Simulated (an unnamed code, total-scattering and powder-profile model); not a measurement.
# Local structure from G(r)

The sample is crystalline CuGe. G(r) = 4πr[ρ(r) − ρ₀] is calculated in real space: each pair gives a Gaussian of variance (Ui + Uj)(1 − δ₂/r² + Qbroad²r²) and weight bi bj/⟨b⟩², damped by exp(−(Qdamp r)²/2) and cut at Qmax. Settings: neutron weights, Uiso Ge 0.0068, Cu 0.0079 Å², Qmax 35 Å⁻¹, Qdamp 0.006 Å⁻¹, Qbroad 0.02 Å⁻¹, δ₂ 2 Å², r up to 15.0 Å.

r in Å, G in Å⁻²: 1.00 -0.9, 1.20 -1.0, 1.40 -1.2, 1.60 -1.4, 1.80 -1.6, 2.00 -1.7, 2.20 -1.9, 2.40 -1.6, 2.60 7.6, 2.80 2.5, 3.00 3.3, 3.20 0.8, 3.40 -2.9, 3.60 -3.1, 3.80 -3.3, 4.00 -3.4, 4.20 0.7, 4.40 4.7, 4.60 -3.2, 4.80 -3.5, 5.00 7.4, 5.20 9.1, 5.40 -0.1, 5.60 -4.6, 5.80 -5.0, 6.00 -3.6, 6.20 -2.4, 6.40 -4.6, 6.60 4.0, 6.80 12.1, 7.00 0.7, 7.20 -5.7, 7.40 -0.2, 7.60 2.2, 7.80 -1.7, 8.00 6.1, 8.20 -4.6, 8.40 -7.0, 8.60 -3.9, 8.80 -3.5, 9.00 8.0, 9.20 13.8, 9.40 -3.9, 9.60 -3.0, 9.80 -1.5, 10.00 0.8, 10.20 3.3, 10.40 -6.7, 10.60 -6.7, 10.80 -2.2, 11.00 10.0, 11.20 -2.3, 11.40 0.6, 11.60 4.8, 11.80 10.0, 12.00 -5.2, 12.20 -9.1, 12.40 -6.1, 12.60 5.8, 12.80 -1.7, 13.00 -1.6, 13.20 3.6, 13.40 4.2, 13.60 -6.5, 13.80 -1.0, 14.00 13.8, 14.20 -0.2, 14.40 -5.3, 14.60 -1.5, 14.80 -6.9, 15.00 -6.7

**Question.** Assign the peaks at low r and give the coordination.

| maximum (Å) | G (Å⁻²) | heaviest pairs near it |
| --- | --- | --- |
| 2.66 | 9.3 | Ge–Cu 2.660 Å, 8 per Ge on average |
| 3.07 | 4.6 | Ge–Ge 3.072 Å, 6 per Ge on average; Cu–Cu 3.072 Å, 6 per Cu on average |

Weights bi bj/⟨b⟩² an atom pair: Ge–Ge 1.06, Ge–Cu 1.00, Cu–Cu 0.94.

Some elements scatter nearly alike (Ge and Cu), so their split among the neighbours comes from the model, not from G(r).

Below the shortest distance G follows −4πρ₀r with ρ₀ = 0.0690 Å⁻³, a slope of -0.867 Å⁻³. The cut at Qmax adds ripples of period 2π/Qmax = 0.18 Å.

The structure:

Space group Pm-3m (no. 221), a = 3.0716 Å.

| site | atom | x | y | z |
| --- | --- | --- | --- | --- |
| 1b | Ge | 1/2 | 1/2 | 1/2 |
| 1a | Cu | 0 | 0 | 0 |

The structure is made up (other elements in a known structure type) and was relaxed with DFT (PBEsol) in that symmetry; it need not be stable.

Cost of the run (unnamed code, cell relaxation, PBEsol, spin-polarised, CuGe, 2 atoms, k-mesh 8×8×8, cutoff 420 eV): 4.1 s of wall time on 4 threads of Arm Neoverse V1, shared host.

[A formula made up here can match a known compound.]
